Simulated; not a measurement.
# Residual resistivity of an alloy: Ru(0001) with 2 layers of random Ru-Ir, 2x2, part 2 of 2

Wanted: resistance against the alloy's length, first Ru(0001) with 2 layers of random Ru-Ir, 2x2.

unnamed code; plane-wave DFT, PBE, PAW files; ballistic transport by layer matching (Landauer), zero bias; PAW set soft_1.

So far. Step 3 (With 6 alloy layers): Over the solved energies the transmission per spin lies between 3.36 and 3.78, out of 5.48 channels of the lead on average (up to 6).

## (4) With 10 alloy layers

In 10 layers a share of 0.75 of the sites is given to Ir at random. A fresh draw is used; the growth of the resistance with length is what counts.

System of this step: Ru(0001) with 10 layers of random Ru-Ir, 2x2. The cell holds 80 atoms: 50 Ru and 30 Ir. Its edges and angles: a = 5.412 Å, b = 5.412 Å, c = 42.819 Å, α = 90.0°, β = 90.0°, γ = 120.0°. It derives from Ru. Regions: lead, 40 atoms (40 Ru); scattering region, 40 atoms (30 Ir and 10 Ru). The structure is stacked along c, and the current runs across the ab planes.

Input file input.yaml:

```yaml
crystal:
  lattice:
    - [5.4116, 0.0, 0.0]
    - [-2.7058, 4.6865830751, 0.0]
    - [0.0, 0.0, 42.819]
  atoms:
    - { symbol: Ru, position: [0.1666666667, 0.3333333333, 0.025] }
    - { symbol: Ru, position: [0.1666666667, 0.8333333333, 0.025] }
    - { symbol: Ru, position: [0.6666666667, 0.3333333333, 0.025] }
    - { symbol: Ru, position: [0.6666666667, 0.8333333333, 0.025] }
    - { symbol: Ru, position: [0.3333333333, 0.1666666667, 0.075] }
    - { symbol: Ru, position: [0.3333333333, 0.6666666667, 0.075] }
    - { symbol: Ru, position: [0.8333333333, 0.1666666667, 0.075] }
    - { symbol: Ru, position: [0.8333333333, 0.6666666667, 0.075] }
    - { symbol: Ru, position: [0.1666666667, 0.3333333333, 0.125] }
    - { symbol: Ru, position: [0.1666666667, 0.8333333333, 0.125] }
    - { symbol: Ru, position: [0.6666666667, 0.3333333333, 0.125] }
    - { symbol: Ru, position: [0.6666666667, 0.8333333333, 0.125] }
    - { symbol: Ru, position: [0.3333333333, 0.1666666667, 0.175] }
    - { symbol: Ru, position: [0.3333333333, 0.6666666667, 0.175] }
    - { symbol: Ru, position: [0.8333333333, 0.1666666667, 0.175] }
    - { symbol: Ru, position: [0.8333333333, 0.6666666667, 0.175] }
    - { symbol: Ru, position: [0.1666666667, 0.3333333333, 0.225] }
    - { symbol: Ru, position: [0.1666666667, 0.8333333333, 0.225] }
    - { symbol: Ru, position: [0.6666666667, 0.3333333333, 0.225] }
    - { symbol: Ru, position: [0.6666666667, 0.8333333333, 0.225] }
    - { symbol: Ir, position: [0.3333333333, 0.1666666667, 0.275] }
    - { symbol: Ir, position: [0.3333333333, 0.6666666667, 0.275] }
    - { symbol: Ir, position: [0.8333333333, 0.1666666667, 0.275] }
    - { symbol: Ir, position: [0.8333333333, 0.6666666667, 0.275] }
    - { symbol: Ir, position: [0.1666666667, 0.3333333333, 0.325] }
    - { symbol: Ir, position: [0.1666666667, 0.8333333333, 0.325] }
    - { symbol: Ir, position: [0.6666666667, 0.3333333333, 0.325] }
    - { symbol: Ru, position: [0.6666666667, 0.8333333333, 0.325] }
    - { symbol: Ir, position: [0.3333333333, 0.1666666667, 0.375] }
    - { symbol: Ru, position: [0.3333333333, 0.6666666667, 0.375] }
    - { symbol: Ir, position: [0.8333333333, 0.1666666667, 0.375] }
    - { symbol: Ir, position: [0.8333333333, 0.6666666667, 0.375] }
    - { symbol: Ir, position: [0.1666666667, 0.3333333333, 0.425] }
    - { symbol: Ir, position: [0.1666666667, 0.8333333333, 0.425] }
    - { symbol: Ir, position: [0.6666666667, 0.3333333333, 0.425] }
    - { symbol: Ir, position: [0.6666666667, 0.8333333333, 0.425] }
    - { symbol: Ir, position: [0.3333333333, 0.1666666667, 0.475] }
    - { symbol: Ir, position: [0.3333333333, 0.6666666667, 0.475] }
    - { symbol: Ru, position: [0.8333333333, 0.1666666667, 0.475] }
    - { symbol: Ir, position: [0.8333333333, 0.6666666667, 0.475] }
    - { symbol: Ir, position: [0.1666666667, 0.3333333333, 0.525] }
    - { symbol: Ir, position: [0.1666666667, 0.8333333333, 0.525] }
    - { symbol: Ir, position: [0.6666666667, 0.3333333333, 0.525] }
    - { symbol: Ru, position: [0.6666666667, 0.8333333333, 0.525] }
    - { symbol: Ru, position: [0.3333333333, 0.1666666667, 0.575] }
    - { symbol: Ru, position: [0.3333333333, 0.6666666667, 0.575] }
    - { symbol: Ir, position: [0.8333333333, 0.1666666667, 0.575] }
    - { symbol: Ir, position: [0.8333333333, 0.6666666667, 0.575] }
    - { symbol: Ru, position: [0.1666666667, 0.3333333333, 0.625] }
    - { symbol: Ir, position: [0.1666666667, 0.8333333333, 0.625] }
    - { symbol: Ir, position: [0.6666666667, 0.3333333333, 0.625] }
    - { symbol: Ir, position: [0.6666666667, 0.8333333333, 0.625] }
    - { symbol: Ir, position: [0.3333333333, 0.1666666667, 0.675] }
    - { symbol: Ir, position: [0.3333333333, 0.6666666667, 0.675] }
    - { symbol: Ir, position: [0.8333333333, 0.1666666667, 0.675] }
    - { symbol: Ir, position: [0.8333333333, 0.6666666667, 0.675] }
    - { symbol: Ru, position: [0.1666666667, 0.3333333333, 0.725] }
    - { symbol: Ru, position: [0.1666666667, 0.8333333333, 0.725] }
    - { symbol: Ru, position: [0.6666666667, 0.3333333333, 0.725] }
    - { symbol: Ir, position: [0.6666666667, 0.8333333333, 0.725] }
    - { symbol: Ru, position: [0.3333333333, 0.1666666667, 0.775] }
    - { symbol: Ru, position: [0.3333333333, 0.6666666667, 0.775] }
    - { symbol: Ru, position: [0.8333333333, 0.1666666667, 0.775] }
    - { symbol: Ru, position: [0.8333333333, 0.6666666667, 0.775] }
    - { symbol: Ru, position: [0.1666666667, 0.3333333333, 0.825] }
    - { symbol: Ru, position: [0.1666666667, 0.8333333333, 0.825] }
    - { symbol: Ru, position: [0.6666666667, 0.3333333333, 0.825] }
    - { symbol: Ru, position: [0.6666666667, 0.8333333333, 0.825] }
    - { symbol: Ru, position: [0.3333333333, 0.1666666667, 0.875] }
    - { symbol: Ru, position: [0.3333333333, 0.6666666667, 0.875] }
    - { symbol: Ru, position: [0.8333333333, 0.1666666667, 0.875] }
    - { symbol: Ru, position: [0.8333333333, 0.6666666667, 0.875] }
    - { symbol: Ru, position: [0.1666666667, 0.3333333333, 0.925] }
    - { symbol: Ru, position: [0.1666666667, 0.8333333333, 0.925] }
    - { symbol: Ru, position: [0.6666666667, 0.3333333333, 0.925] }
    - { symbol: Ru, position: [0.6666666667, 0.8333333333, 0.925] }
    - { symbol: Ru, position: [0.3333333333, 0.1666666667, 0.975] }
    - { symbol: Ru, position: [0.3333333333, 0.6666666667, 0.975] }
    - { symbol: Ru, position: [0.8333333333, 0.1666666667, 0.975] }
    - { symbol: Ru, position: [0.8333333333, 0.6666666667, 0.975] }
kpoints:
  mp_grid: { grid: [5, 5, 1] }
hamiltonian:
  xc: pbe
  pseudopotentials: { kind: paw, paw: { folder: soft_1 } }
scf:
  occupations: { method: fermi_dirac, width: 0.1 }
output:
  transmission:
    leads: [[0, 8]]
    kmesh: [10, 10]
    e_range: [-0.05, 0.05]
    de: 0.05
  write_potential: true
  write_density: true
  volumetric_format: npy
```

Started as:

```
$ dft run input.yaml --threads 4 --pin off --max-ram 15360MiB --backend cpu --events-out ev --progress --plain --runs-dir out
```

Numbers of over 12 decimals in the logs are rounded to 6 here.

Log:

```text
[...]
Crystal: 80 atoms, lattice volume = 1085.972 Å³
Basis set: ecut = 420 eV, 21185 PW (Γ)
Bands: 786, of which v1, the nominal top of the filled ones, is band 655 counted from 1 (654 counted from 0)
Symmetry: 1 space group operations
[...]
k-points: 13 of 25 (time reversal used)
[...]
SCF iter   1: F=—  HF=-652080.965151 eV  |F-HF|=—  |Δ(HF+E_count)|=         —  Δρ=1.17e-1  dr2=3.50e2  ethr=3.10e-3  ⟨swp⟩=5.0  Hψ=32872  notcnv=0  defer=151
[...]
SCF iter  11: F=-652040.715824 eV  HF=-652040.715824 eV  |F-HF|=1.73e-8  |Δ(HF+E_count)|=   1.86e-9  Δρ=2.92e-7  dr2=1.79e-8  ethr=7.63e-12  ⟨swp⟩=2.0  Hψ=17880  notcnv=0
SCF 1 converged in 11 iterations: F = -652040.715824 eV  dr2 = 1.79e-8
[...]
transmission: 412 of 4108 steps passed
transmission: 822 of 4108 steps passed
[...]
transmission: 4108 of 4108 steps passed
SCF converged after 11 iterations
Free energy (F): -652040.715824 eV
[...]
Internal energy: -652038.136159 eV  (E = F + TS)
E sigma→0 (E₀):  -652039.425991 eV
Entropy (-TS):   -2.579665 eV (-32.246 meV/atom)
Fermi energy:    24.868362 eV
[...]
--- Band table (eV; the first three rows and the last of 13) ---
  k-point 0: bands = [... 651 lower, 25.5328, 25.5398, 25.5681, 25.6185, 25.6214, 25.6340, 25.6378, 25.6445, ... 127 higher]
  k-point 1: bands = [... 651 lower, 25.2186, 25.2302, 25.2472, 25.2653, 25.2748, 25.2909, 25.3033, 25.3332, ... 127 higher]
  k-point 2: bands = [... 651 lower, 24.4440, 24.4599, 24.4732, 24.5175, 24.6017, 24.6643, 24.6669, 24.6834, ... 127 higher]
  k-point 12: bands = [... 651 lower, 24.8361, 24.8433, 24.8846, 24.8993, 24.9118, 24.9238, 24.9311, 24.9338, ... 127 higher]
--- Transmission ---
  basis      : 223 plane waves across, 79 finite elements along
  points     : 52, standing for a mesh of 10 x 10
[...]
channels       : 5.280000e0 a spin
[...]
junction   : crystal 0 to crystal 0, 0.70 to 39.24 Å
    transmission   : 3.274215e0 a spin
[...]
```

Run time: 18 min. Hardware: 4 threads of Intel Xeon Platinum 8259CL at 2.50GHz (Skylake/Cascade Lake), shared host; peak memory 8.7 GiB.

Numbers from this step:

```
free energy                                   : -652040.7158 eV
energy at zero smearing                       : -652039.4260 eV
Fermi energy                                  : 24.87 eV
transmission per spin nearest the Fermi level : 3.274
step of the lead's potential                  : 15.2 meV
```

Per spin. Table of transmission, zone mean by energy, zero at the Fermi level:

| energy (eV) | transmission, zone mean |
| --- | --- |
| -0.0500 | 3.10 |
| 0.0000 | 3.27 |
| 0.0500 | 3.48 |

Over the solved energies the transmission per spin lies between 3.10 and 3.48, out of 5.48 channels of the lead on average (up to 6).

## (5) The fit

This step: plane-wave DFT, PBE, PAW files; ballistic transport by layer matching (Landauer), zero bias; residual resistivity from the slope of the area resistance, atoms on the host's lattice; PAW set soft_1.

Numbers from this step:

- resistivity: 14.97 µΩ cm
- intercept: 0.1002 fΩ m²
- scatter about the fit: 0.02975 fΩ m²

Resistance, by row:

| run | length (Å) | T | channels N | RA (fΩ m²) |
| --- | --- | --- | --- | --- |
| n2 | 4.282 | 4.394 | 5.44 | 0.1433 |
| n6 | 12.85 | 3.513 | 5.48 | 0.3345 |
| n10 | 21.41 | 3.283 | 5.48 | 0.3996 |

Table of area resistance by length of the alloy:

| length of the alloy (Å) | area resistance (fΩ m²) |
| --- | --- |
| 4.28 | 0.143 |
| 12.85 | 0.335 |
| 21.41 | 0.400 |

The area resistance goes from 0.14 to 0.40 fΩ m² between 4.3 and 21.4 Å, a slope of 15 µΩ cm.

By hand from the end points: (0.3996 − 0.1433) fΩ m² / (21.41 − 4.28) Å = 15 µΩ cm, since 1 fΩ m² per Å is 1000 µΩ cm.

## (6) Results

| Item | Value |
| --- | --- |
| resistivity from the slope | 15.0 µΩ cm |
| area resistance over 4.28 Å | 0.143 fΩ m² |
| area resistance over 12.8 Å | 0.335 fΩ m² |
| area resistance over 21.4 Å | 0.400 fΩ m² |

The slope gives 15 µΩ cm. The points scatter by 0.030 fΩ m² about the line, with one random draw a length in a 2x2 cell, so the slope is a rough value. Read with a model of isotropic scattering on a spherical Fermi surface and the lead's 1.7×10¹⁵ S/m², this slope means a mean free path near 32 Å (a rough figure, since the alloy's own channel count differs); over these lengths the model's slope is 1.07 times its bulk resistivity, which would be 14 µΩ cm. The atoms sit on the host's lattice, so scattering by size misfit is left out. With 75 % of Ir, whose own structure is another, this is a hypothetical phase. Spin-orbit coupling is left out, which matters for Ir.

[Logs are printed without paths, hosts, clocks, repeated set-up lines and the standing remarks that a program may print on its own settings, such as how far it seeks lower states.]

[Hosts, paths, dates, database ids (printed as entryN), source tags and the programs' standing remarks are cut or masked in the printed files.]
